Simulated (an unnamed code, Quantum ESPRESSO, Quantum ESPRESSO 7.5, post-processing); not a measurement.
# honeycomb BeS, 1 layer: response to a perpendicular field

Aim: how honeycomb BeS, 1 layer screens a field along its normal, and what the field does to its bands.

Calculated with Quantum ESPRESSO 7.5; plane-wave DFT, PBE, GBRV ultrasoft pseudopotentials (geometry and cross-check by the unnamed code with PAW datasets; geometry under PBE).

This is a report of a sequence of runs, with most program output left out.

## Step 1: Set-up

The cell holds 2 atoms: 1 S and 1 Be. Its edges and angles: a = 3.460 Å, b = 3.460 Å, c = 17.000 Å, α = 90.0°, β = 90.0°, γ = 120.0°. It derives from BeS. Vacuum lies along c.

This sheet is a model structure: its symmetry is held, and its stability is not tested here.

## Step 2: Geometry from the unnamed code

The geometry comes first, from a plane-wave PAW code, so that the later runs on this slab share one structure.

Contents of input.yaml:

```yaml
crystal:
  lattice:
    - [3.46, 0.0, 0.0]
    - [-1.73, 2.9964478971, 0.0]
    - [0.0, 0.0, 17.0]
  atoms:
    - { symbol: S, position: [0.6666666667, 0.3333333333, 0.5] }
    - { symbol: Be, position: [0.3333333333, 0.6666666667, 0.5] }
kpoints:
  mp_grid: { grid: [12, 12, 1] }
hamiltonian:
  xc: pbe
scf:
  occupations: { method: fermi_dirac, width: 0.05 }
  convergence: { dr2_threshold: 1.0e-08 }
efield:
  axis: 3
  dipole_correction: true
  ramp_position: 0.97
  ramp_width: 0.04
relax:
  f_tol: 0.01
  cell: { fix: [c, alpha, beta] }
output:
  write_potential: true
  write_density: true
  volumetric_format: npy
```

Started as:

```sh
$ dft run input.yaml --threads 2 --pin off --max-ram 4096MiB --backend cpu --events-out ev --progress --plain --runs-dir out
```

The job ended after 6.3 s (2 threads of Arm Neoverse V1, shared host; peak memory 0.39 GiB; 12 s of CPU time).

Relaxation path:

| step | energy less that of the first step (eV) | largest force component (eV/Å) | pressure (GPa) | volume (Å³) |
| --- | --- | --- | --- | --- |
| 1 | 0.0000 | 0.0000 | -0.07 | 176.25 |
| 2 | -0.0001 | 0.0000 | -0.04 | 175.99 |
| 3 | -0.0002 | 0.0000 | 0.00 | 175.68 |
| 4* | -0.0002 | 0.0000 | 0.00 | 175.68 |

Relaxation steps marked * repeat the geometry before them on a plane-wave basis chosen anew for their cell, so energy and pressure can jump there.

| cell as run | before | after | change |
| --- | --- | --- | --- |
| a (Å) | 3.460 | 3.454 | -0.2 % |
| b (Å) | 3.460 | 3.454 | -0.2 % |

Final coordinates:

```xyz
2
Lattice="3.4544 0.0000 0.0000 -1.7272 2.9916 0.0000 0.0000 0.0000 17.0000" Properties=species:S:1:pos:R:3
S     1.7272    0.9972    8.5000
Be    0.0000    1.9944    8.5000
```

This step gave:

```
free energy                                                      : -996.5572 eV
Fermi energy                                                     : -2.366 eV
gap by band count                                                : 4.476 eV
symmetry operations                                              : 6
dipole along the normal                                          : -1.68e-6 e·Å
vacuum level at the upper face over a Fermi level inside the gap : 4.194 eV
vacuum level at the lower face over a Fermi level inside the gap : 4.194 eV
```

## Step 3: Ground state: no field

The zero-field run is the reference. tefield and dipfield are on already, so that all runs share k-points and boundary.

Level of this step: plane-wave DFT, PBE, GBRV ultrasoft pseudopotentials (Quantum ESPRESSO 7.5).

Contents of f0.in:

```
&control
  prefix = 'f0'
  outdir = './out'
  pseudo_dir = './pseudo'
  calculation = 'scf'
  tprnfor = .true.
  tefield = .true.
  dipfield = .true.
/
&system
  ibrav = 0
  nat = 2
  ntyp = 2
  ecutwfc = 40
  ecutrho = 200
  occupations = 'smearing'
  smearing = 'fd'
  degauss = 0.004
  edir = 3
  emaxpos = 0.97
  eopreg = 0.04
  eamp = 0.0
/
&electrons
  conv_thr = 1e-09
  mixing_beta = 0.4
  electron_maxstep = 120
  mixing_mode = 'plain'
/
ATOMIC_SPECIES
  S   32.0600  s_pbe_v1.4.uspp.F.UPF
  Be  9.0122  be_pbe_v1.4.uspp.F.UPF
CELL_PARAMETERS angstrom
  3.45435364144082 -0.00000000000000 -0.00000000000000
  -1.72717682072041 2.99155800714304 -0.00000000000000
  -0.00000000000000 -0.00000000000000 17.00000000000000
ATOMIC_POSITIONS crystal
  S   0.666666666667 0.333333333333 0.500000187071
  Be  0.333333333333 0.666666666667 0.499999812929
K_POINTS automatic
  12 12 1 0 0 0
```

Started as:

```sh
$ OMP_NUM_THREADS=1 mpirun -n 2 pw.x -nk 2 -in f0.in > f0.out
```

Numbers from this step:

- free energy: -713.9112 eV
- Fermi energy: -2.868 eV
- dipole along the normal: 0 e·Å
- valence top, on the run's zero: -4.568 eV
- conduction bottom, on the run's zero: -0.09159 eV
- gap by band count: 4.477 eV

The run needed 10 iterations to bring the estimated error under 1e-09 Ry.

## Step 4: Potential by pp.x

The vacuum level is read from the electrostatic potential (plot_num = 11), averaged over planes.

Contents of f0.pot.in:

```
&inputpp
  prefix = 'f0'
  outdir = './out'
  filplot = 'f0.pot.dat'
  plot_num = 11
/
```

Started as:

```sh
$ OMP_NUM_THREADS=1 mpirun -n 2 pp.x -in f0.pot.in > f0.pot.out
```

Numbers from this step:

* slope of the potential above: 2.47e-5 eV/Å
* upper vacuum line continued to the top atoms, over the valence top: 6.424 eV
* slope of the potential below: -2.14e-5 eV/Å
* lower vacuum line continued to the bottom atoms, over the valence top: 6.424 eV
* vacuum level at the upper face over the valence top of the mesh: 6.424 eV
* vacuum level at the lower face over the valence top of the mesh: 6.424 eV

The vacuum is flat to 0.1 meV/Å, so its level is well defined. Inside the slab the curve depends on the local part of the pseudopotentials; only the vacuum level has a meaning of its own.

## Step 5: Bands along a path: no field

The density is frozen and the levels are solved along a path.

f0.bands.in, as its differences from the input of step 3:

```diff
@@ -1,7 +1,6 @@
 &control
-  prefix = 'f0'
+  prefix = 'f0.bands'
   outdir = './out'
   pseudo_dir = './pseudo'
-  calculation = 'scf'
-  tprnfor = .true.
+  calculation = 'bands'
   tefield = .true.
@@ -22,8 +21,9 @@
   eamp = 0.0
+  nbnd = 11
 /
 &electrons
-  conv_thr = 1e-09
+  conv_thr = 1e-07
   mixing_beta = 0.4
   electron_maxstep = 120
-  mixing_mode = 'plain'
+  mixing_mode = 'local-TF'
 /
@@ -39,3 +39,7 @@
   Be  0.333333333333 0.666666666667 0.499999812929
-K_POINTS automatic
-  12 12 1 0 0 0
+K_POINTS crystal_b
+4
+  0.0000000000 0.0000000000 0.0000000000 14
+  0.5000000000 0.0000000000 0.0000000000 14
+  0.3333333333 0.3333333333 0.0000000000 14
+  0.0000000000 0.0000000000 0.0000000000 1
```

Started as:

```sh
$ cp -r out/f0.save out/f0.bands.save
$ cp out/f0.xml out/f0.bands.xml
$ OMP_NUM_THREADS=1 mpirun -n 2 pw.x -nk 2 -in f0.bands.in > f0.bands.out
```

Numbers from this step:

* conduction bottom, on the run's zero: -0.09162 eV

Band numbers count within the set of bands kept for display. The electronic bands at the labelled points (eV, zero at the highest filled level of the SCF mesh; v1 is the highest filled band, c1 the lowest empty one):

| point | v3 | v2 | v1 | c1 | c2 | c3 | c4 |
| --- | --- | --- | --- | --- | --- | --- | --- |
| Γ | -2.05 | -0.55 | -0.55 | 4.99 | 6.21 | 6.38 | 6.58 |
| halfway | -2.75 | -1.36 | -1.35 | 5.65 | 6.43 | 6.54 | 7.57 |
| M | -4.49 | -1.95 | -0.30 | 4.48 | 5.45 | 9.17 | 9.58 |
| halfway | -4.30 | -2.70 | -0.17 | 4.57 | 6.90 | 9.03 | 9.43 |
| K | -3.83 | -3.68 | 0.00 | 4.61 | 8.09 | 9.42 | 9.70 |
| halfway | -3.00 | -1.86 | -1.14 | 6.17 | 6.48 | 6.99 | 7.79 |
| Γ | -2.05 | -0.55 | -0.55 | 4.99 | 6.21 | 6.38 | 6.58 |

Along this path the valence top lies at K and the conduction bottom at M.

## Step 6: Self-consistent run: field 0.1 V/Å

eamp is the field in Hartree atomic units (1 a.u. = 51.42 V/Å). With dipfield on, it is the field in the vacuum beside an isolated sheet. The run starts from the density of the one before.

f1.in, as its differences from the input of step 3:

```diff
@@ -1,3 +1,3 @@
 &control
-  prefix = 'f0'
+  prefix = 'f1'
   outdir = './out'
@@ -21,3 +21,3 @@
   eopreg = 0.04
-  eamp = 0.0
+  eamp = 0.00194469
 /
@@ -28,2 +28,3 @@
   mixing_mode = 'plain'
+  startingpot = 'file'
 /
```

Started as:

```sh
$ cp -r out/f0.save out/f1.save
$ OMP_NUM_THREADS=1 mpirun -n 2 pw.x -nk 2 -in f1.in > f1.out
```

Read from the output:

- free energy: -713.9119 eV
- Fermi energy: -2.854 eV
- dipole along the normal: 0.01432 e·Å
- valence top, on the run's zero: -4.554 eV
- conduction bottom, on the run's zero: -0.07786 eV
- gap by band count: 4.476 eV

The dipole goes from -0.0000 to 0.0143 e Å, 0.1432 e Å per V/Å.

## Step 7: Electrostatic potential

Contents of f1.pot.in:

```
&inputpp
  prefix = 'f1'
  outdir = './out'
  filplot = 'f1.pot.dat'
  plot_num = 11
/
```

Started as:

```sh
$ OMP_NUM_THREADS=1 mpirun -n 2 pp.x -in f1.pot.in > f1.pot.out
```

Read from the output:

```
slope of the potential above                                          : 0.1000 eV/Å
upper vacuum line continued to the top atoms, over the valence top    : 6.299 eV
slope of the potential below                                          : 0.09998 eV/Å
lower vacuum line continued to the bottom atoms, over the valence top : 6.550 eV
```

The slope in the vacuum is 0.100 eV/Å for an applied 0.10 V/Å, as it should be.

## Step 8: SCF with pw.x: field 0.2 V/Å

f2.in, as its differences from the input of step 6:

```diff
@@ -1,3 +1,3 @@
 &control
-  prefix = 'f1'
+  prefix = 'f2'
   outdir = './out'
@@ -21,3 +21,3 @@
   eopreg = 0.04
-  eamp = 0.00194469
+  eamp = 0.00388938
 /
```

Started as:

```sh
$ cp -r out/f0.save out/f2.save
$ OMP_NUM_THREADS=1 mpirun -n 2 pw.x -nk 2 -in f2.in > f2.out
```

This step gave:

| Quantity | Value |
| --- | --- |
| free energy | -713.9141 eV |
| Fermi energy | -2.841 eV |
| dipole along the normal | 0.02869 e·Å |
| valence top, on the run's zero | -4.541 eV |
| conduction bottom, on the run's zero | -0.06562 eV |

The dipole goes from -0.0000 to 0.0287 e Å, 0.1434 e Å per V/Å.

## Step 9: Electrostatic potential

Contents of f2.pot.in:

```
&inputpp
  prefix = 'f2'
  outdir = './out'
  filplot = 'f2.pot.dat'
  plot_num = 11
/
```

Started as:

```sh
$ OMP_NUM_THREADS=1 mpirun -n 2 pp.x -in f2.pot.in > f2.pot.out
```

This step gave:

- slope of the potential above: 0.2000 eV/Å
- upper vacuum line continued to the top atoms, over the valence top: 6.175 eV
- slope of the potential below: 0.2000 eV/Å
- lower vacuum line continued to the bottom atoms, over the valence top: 6.678 eV

The slope in the vacuum is 0.200 eV/Å for an applied 0.20 V/Å, as it should be.

## Step 10: Band structure: field 0.2 V/Å

f2.bands.in, as its differences from the input of step 5:

```diff
@@ -1,3 +1,3 @@
 &control
-  prefix = 'f0.bands'
+  prefix = 'f2.bands'
   outdir = './out'
@@ -20,3 +20,3 @@
   eopreg = 0.04
-  eamp = 0.0
+  eamp = 0.00388938
   nbnd = 11
```

Started as:

```sh
$ cp -r out/f2.save out/f2.bands.save
$ cp out/f2.xml out/f2.bands.xml
$ OMP_NUM_THREADS=1 mpirun -n 2 pw.x -nk 2 -in f2.bands.in > f2.bands.out
```

Band numbers count within the set of bands kept for display. Electronic bands along the path, in eV, zero at the highest filled level of the SCF mesh; v1 is the highest filled band, c1 the lowest empty one:

| point | v3 | v2 | v1 | c1 | c2 | c3 | c4 |
| --- | --- | --- | --- | --- | --- | --- | --- |
| Γ | -2.05 | -0.55 | -0.55 | 4.90 | 5.76 | 6.47 | 6.58 |
| halfway | -2.75 | -1.36 | -1.35 | 5.63 | 6.25 | 6.60 | 7.05 |
| M | -4.49 | -1.95 | -0.30 | 4.48 | 5.45 | 9.07 | 9.40 |
| halfway | -4.30 | -2.70 | -0.17 | 4.57 | 6.89 | 9.00 | 9.37 |
| K | -3.83 | -3.68 | 0.00 | 4.61 | 8.08 | 9.42 | 9.70 |
| halfway | -3.00 | -1.86 | -1.14 | 6.11 | 6.46 | 6.95 | 7.28 |
| Γ | -2.05 | -0.55 | -0.55 | 4.90 | 5.76 | 6.47 | 6.58 |

Upper empty bands that drop with the field can be states of the vacuum, held by the sawtooth; they depend on the cell's width.

Along this path the valence top lies at K and the conduction bottom at M.

## Step 11: SCF with pw.x: field -0.2 V/Å

f3.in, as its differences from the input of step 8:

```diff
@@ -1,3 +1,3 @@
 &control
-  prefix = 'f2'
+  prefix = 'f3'
   outdir = './out'
@@ -21,3 +21,3 @@
   eopreg = 0.04
-  eamp = 0.00388938
+  eamp = -0.00388938
 /
```

Started as:

```sh
$ cp -r out/f0.save out/f3.save
$ OMP_NUM_THREADS=1 mpirun -n 2 pw.x -nk 2 -in f3.in > f3.out
```

Numbers from this step:

* Fermi energy: -2.900 eV
* dipole along the normal: -0.02869 e·Å
* valence top, on the run's zero: -4.599 eV
* conduction bottom, on the run's zero: -0.1236 eV

The dipole goes from -0.0000 to -0.0287 e Å, 0.1434 e Å per V/Å.

## Step 12: Electrostatic potential

Contents of f3.pot.in:

```
&inputpp
  prefix = 'f3'
  outdir = './out'
  filplot = 'f3.pot.dat'
  plot_num = 11
/
```

Started as:

```sh
$ OMP_NUM_THREADS=1 mpirun -n 2 pp.x -in f3.pot.in > f3.pot.out
```

Read from the output:

- slope of the potential above: -0.2000 eV/Å
- upper vacuum line continued to the top atoms, over the valence top: 6.677 eV
- slope of the potential below: -0.2000 eV/Å
- lower vacuum line continued to the bottom atoms, over the valence top: 6.175 eV

The slope in the vacuum is -0.200 eV/Å for an applied -0.20 V/Å, as it should be.

Each curve counts from the valence top of its own run.

The runs together. Potential energy against z:

| z (Å) | potential at 0 V/Å (eV) | potential at 0.1 V/Å (eV) | potential at 0.2 V/Å (eV) | potential at -0.2 V/Å (eV) |
| --- | --- | --- | --- | --- |
| 0 | 6.42 | 6.06 | 5.70 | 7.15 |
| 1 | 6.42 | 5.80 | 5.18 | 7.68 |
| 2 | 6.42 | 5.90 | 5.38 | 7.48 |
| 3 | 6.42 | 6.00 | 5.58 | 7.28 |
| 4 | 6.42 | 6.10 | 5.78 | 7.08 |
| 5 | 6.42 | 6.20 | 5.98 | 6.87 |
| 6 | 6.39 | 6.27 | 6.14 | 6.65 |
| 7 | 5.76 | 5.72 | 5.68 | 5.85 |
| 8 | -5.58 | -5.58 | -5.59 | -5.57 |
| 9 | -5.58 | -5.57 | -5.57 | -5.59 |
| 10 | 5.76 | 5.81 | 5.85 | 5.68 |
| 11 | 6.39 | 6.52 | 6.65 | 6.14 |
| 12 | 6.42 | 6.65 | 6.87 | 5.98 |
| 13 | 6.42 | 6.75 | 7.08 | 5.78 |
| 14 | 6.42 | 6.85 | 7.28 | 5.58 |
| 15 | 6.42 | 6.95 | 7.48 | 5.38 |
| 16 | 6.42 | 7.05 | 7.68 | 5.18 |

## Step 13: Bands along a path: field -0.2 V/Å

f3.bands.in, as its differences from the input of step 10:

```diff
@@ -1,3 +1,3 @@
 &control
-  prefix = 'f2.bands'
+  prefix = 'f3.bands'
   outdir = './out'
@@ -20,3 +20,3 @@
   eopreg = 0.04
-  eamp = 0.00388938
+  eamp = -0.00388938
   nbnd = 11
```

Started as:

```sh
$ cp -r out/f3.save out/f3.bands.save
$ cp out/f3.xml out/f3.bands.xml
$ OMP_NUM_THREADS=1 mpirun -n 2 pw.x -nk 2 -in f3.bands.in > f3.bands.out
```

Band numbers count within the set of bands kept for display. The electronic bands at the labelled points (eV, zero at the highest filled level of the SCF mesh; v1 is the highest filled band, c1 the lowest empty one):

| point | v3 | v2 | v1 | c1 | c2 | c3 | c4 |
| --- | --- | --- | --- | --- | --- | --- | --- |
| Γ | -2.05 | -0.55 | -0.55 | 4.91 | 5.82 | 6.55 | 6.58 |
| halfway | -2.75 | -1.36 | -1.35 | 5.63 | 6.26 | 6.61 | 7.13 |
| M | -4.49 | -1.95 | -0.30 | 4.48 | 5.45 | 9.07 | 9.41 |
| halfway | -4.30 | -2.70 | -0.17 | 4.57 | 6.89 | 9.00 | 9.37 |
| K | -3.83 | -3.68 | 0.00 | 4.61 | 8.08 | 9.42 | 9.70 |
| halfway | -3.00 | -1.86 | -1.14 | 6.11 | 6.46 | 6.96 | 7.35 |
| Γ | -2.05 | -0.55 | -0.55 | 4.91 | 5.82 | 6.55 | 6.58 |

Upper empty bands that drop with the field can be states of the vacuum, held by the sawtooth; they depend on the cell's width.

Along this path the valence top lies at K and the conduction bottom at M.

## Step 14: Valence density

plot_num = 0 writes the valence density.

Contents of f0.rho.in:

```
&inputpp
  prefix = 'f0'
  outdir = './out'
  filplot = 'f0.rho.dat'
  plot_num = 0
/
```

Started as:

```sh
$ OMP_NUM_THREADS=1 mpirun -n 2 pp.x -in f0.rho.in > f0.rho.out
```

This step gave:

| Property | Result |
| --- | --- |
| electrons by integration | 10.00 e |

Mean over planes. Valence density, planar mean against z:

| z (Å) | valence density, planar mean (e/Å³) |
| --- | --- |
| 5 | 7.9e-5 |
| 6 | 0.00162 |
| 7 | 0.0327 |
| 8 | 0.376 |
| 9 | 0.376 |
| 10 | 0.0327 |
| 11 | 0.00162 |
| 12 | 7.9e-5 |

Valence density in the ca plane at fractional y = 0.333, with atoms of S within 0.2 Å of it. It is the smooth field of the valence electrons, not physical close to the nuclei.

Ten steps, logarithmic in the rise over the least value, from '0' (0.0 e/Å³) to '9' (1.0 e/Å³), each cell a mean:
```
00000000000000000246899875310000000000000000
00000000000000001257999986310000000000000000
00000000000000001258999996420000000000000000
00000000000000001247999986310000000000000000
00000000000000000136799875210000000000000000
00000000000000000124567653200000000000000000
00000000000000000123566543100000000000000000
00000000000000000124677653210000000000000000
```
Columns run along c (17.0 Å), rows up along a (3.5 Å). Atoms in or near the plane, at fractional coordinates: S at (0.50, 0.67).

The density integrates to 10.000 electrons, as the 10 of the input ask.

## Step 15: Density by pp.x

Contents of f2.rho.in:

```
&inputpp
  prefix = 'f2'
  outdir = './out'
  filplot = 'f2.rho.dat'
  plot_num = 0
/
```

Started as:

```sh
$ OMP_NUM_THREADS=1 mpirun -n 2 pp.x -in f2.rho.in > f2.rho.out
```

Numbers from this step:

```
electrons by integration : 10.000 e
```

## Step 16: Charge moved by a field of 0.2 V/Å

Read from the output:

- largest charge moved across a plane: 0.001029 e/Å²
- dipole step: -0.5025 eV

Table of planar mean by z:

z (Å), planar mean (e/Å³) and a bar from the least value:
```
      2.5    0.00000 ###############
      3.0    0.00000 ###############
      3.5    0.00000 ###############
      4.0    0.00000 ###############
      4.5    0.00000 ###############
      5.0    0.00001 ###############
      5.5    0.00004 ################
      6.0    0.00011 #################
      6.5    0.00028 #####################
      7.0    0.00059 ###########################
      7.5    0.00077 ##############################
      8.0    0.00026 ####################
      8.5    0.00000 ###############
      9.0   -0.00028 ##########
      9.5   -0.00079 
     10.0   -0.00058 ####
     10.5   -0.00027 ##########
     11.0   -0.00010 #############
     11.5   -0.00003 ##############
     12.0   -0.00001 ###############
     12.5    0.00000 ###############
     13.0    0.00000 ###############
     13.5    0.00000 ###############
     14.0    0.00000 ###############
```

(Part 1 of 2 ends here.)

[Logs are printed without paths, hosts, clocks, repeated set-up lines and the standing remarks that a program may print on its own settings, such as how far it seeks lower states.]

[Hosts, paths, dates, database ids (printed as entryN), source tags and the programs' standing remarks are cut or masked in the printed files.]

[Maps of the electrostatic potential energy from the unnamed code leave out the sawtooth potential of an applied field or a dipole correction, so their vacuum need not be flat; planar profiles and work functions include it.]
